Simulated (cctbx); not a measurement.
## NiBi12S20 with cctbx, script by script

Library: cctbx 2025.11.

## 1. Energy scan

run.py:

```python
from cctbx import adptbx, crystal, miller, xray
from cctbx.array_family import flex
from cctbx.eltbx import sasaki

cs = crystal.symmetry(unit_cell=(12.141, 12.141, 12.141, 90, 90, 90), space_group_symbol='Hall: I 2 2 3')  # I23
atoms = [  # label, site, U (iso, or U11 U22 U33 U12 U13 U23 in A^2), occupancy
    ("Bi1", (0.1788, 0.5154, 0.3228), (0.0021, 0.0021, 0.0018, 0.0001, -0.0002, 0.0001), 1),
    ("Ni1", (0, 0, 0), (0.0033, 0.0033, 0.0033, 0.0000, 0.0000, 0.0000), 1),
    ("S1", (0.1143, 0.1143, 0.8857), (0.0130, 0.0130, 0.0130, -0.0021, 0.0021, 0.0021), 1),
    ("S2", (0.01, 0.6343, 0.25), (0.0055, 0.0060, 0.0053, -0.0011, -0.0007, 0.0009), 1),
    ("S3", (0.3099, 0.3099, 0.6901), (0.0038, 0.0038, 0.0038, -0.0002, 0.0002, 0.0002), 1),
]
xs = xray.structure(crystal_symmetry=cs)
for label, site, u, occ in atoms:
    u = adptbx.u_cif_as_u_star(cs.unit_cell(), u) if isinstance(u, tuple) else u
    xs.add_scatterer(xray.scatterer(label, site=site, u=u, occupancy=occ))
hkl = [(0, 3, 3), (1, 1, 2), (0, 0, 2), (1, 3, 0)]
ms = miller.set(cs, flex.miller_index(hkl + [tuple(-v for v in h) for h in hkl]), anomalous_flag=True)
print("E (eV)    f'(Bi)   f''   " + "".join("%16s" % ("|F|" + " ".join(map(str, h))) for h in hkl))
for e in [12819, 13169, 13299, 13359, 13389, 13404, 13411, 13415, 13423, 13427, 13434, 13449, 13479, 13569, 13819]:
    xs.set_inelastic_form_factors(12398.42 / e, "sasaki")
    t = sasaki.table("Bi").at_ev(e)
    f = flex.abs(ms.structure_factors_from_scatterers(xs, algorithm="direct").f_calc().data())
    n = len(hkl)
    print("%7.0f %7.2f %6.2f  " % (e, t.fp(), t.fdp()) + "".join("%9.1f/%6.1f" % (f[k], f[k + n]) for k in range(n)))
```

```console
$ python run.py
```

```text
E (eV)    f'(Bi)   f''           |F|0 3 3        |F|1 1 2        |F|0 0 2        |F|1 3 0
  12819   -9.16   4.26      256.0/ 256.0    106.0/ 100.8    176.5/ 176.5    456.2/ 456.2
  13169  -10.85   4.08      243.1/ 243.1    104.3/  99.1    172.9/ 172.9    443.1/ 443.1
  13299  -12.22   4.01      232.6/ 232.6    103.1/  97.7    170.1/ 170.1    432.6/ 432.6
  13359  -13.55   3.98      222.5/ 222.5    102.0/  96.4    167.4/ 167.4    422.4/ 422.4
  13389  -14.88   3.97      212.4/ 212.4    100.9/  95.1    164.7/ 164.7    412.3/ 412.3
  13404  -16.20   3.96      202.4/ 202.4    100.0/  93.9    162.0/ 162.0    402.2/ 402.2
  13411  -17.37   3.96      193.4/ 193.4     99.1/  92.9    159.6/ 159.6    393.2/ 393.2
  13415  -18.64   3.96      183.8/ 183.8     98.3/  91.9    157.0/ 157.0    383.5/ 383.5
  13423  -19.10  10.11      192.2/ 192.2    110.1/  80.1    157.0/ 157.0    386.1/ 386.1
  13427  -17.59  10.11      203.0/ 203.0    110.9/  81.5    160.1/ 160.1    397.5/ 397.5
  13434  -16.30  10.10      212.3/ 212.3    111.7/  82.8    162.7/ 162.7    407.3/ 407.3
  13449  -14.89  10.08      222.4/ 222.4    112.6/  84.2    165.5/ 165.5    417.8/ 417.8
  13479  -13.50  10.04      232.5/ 232.5    113.5/  85.8    168.3/ 168.3    428.2/ 428.2
  13569  -11.67   9.93      245.7/ 245.7    114.7/  88.0    172.0/ 172.0    441.9/ 441.9
  13819   -9.76   9.63      259.2/ 259.2    115.8/  90.6    175.7/ 175.7    456.0/ 456.0
```

Run time: 0.37 s on 1 thread of Arm Neoverse N1 (shared host), peak memory 0.07 GiB.

[Logs are printed without paths, hosts, clocks, repeated set-up lines and the standing remarks that a program may print on its own settings, such as how far it seeks lower states.]
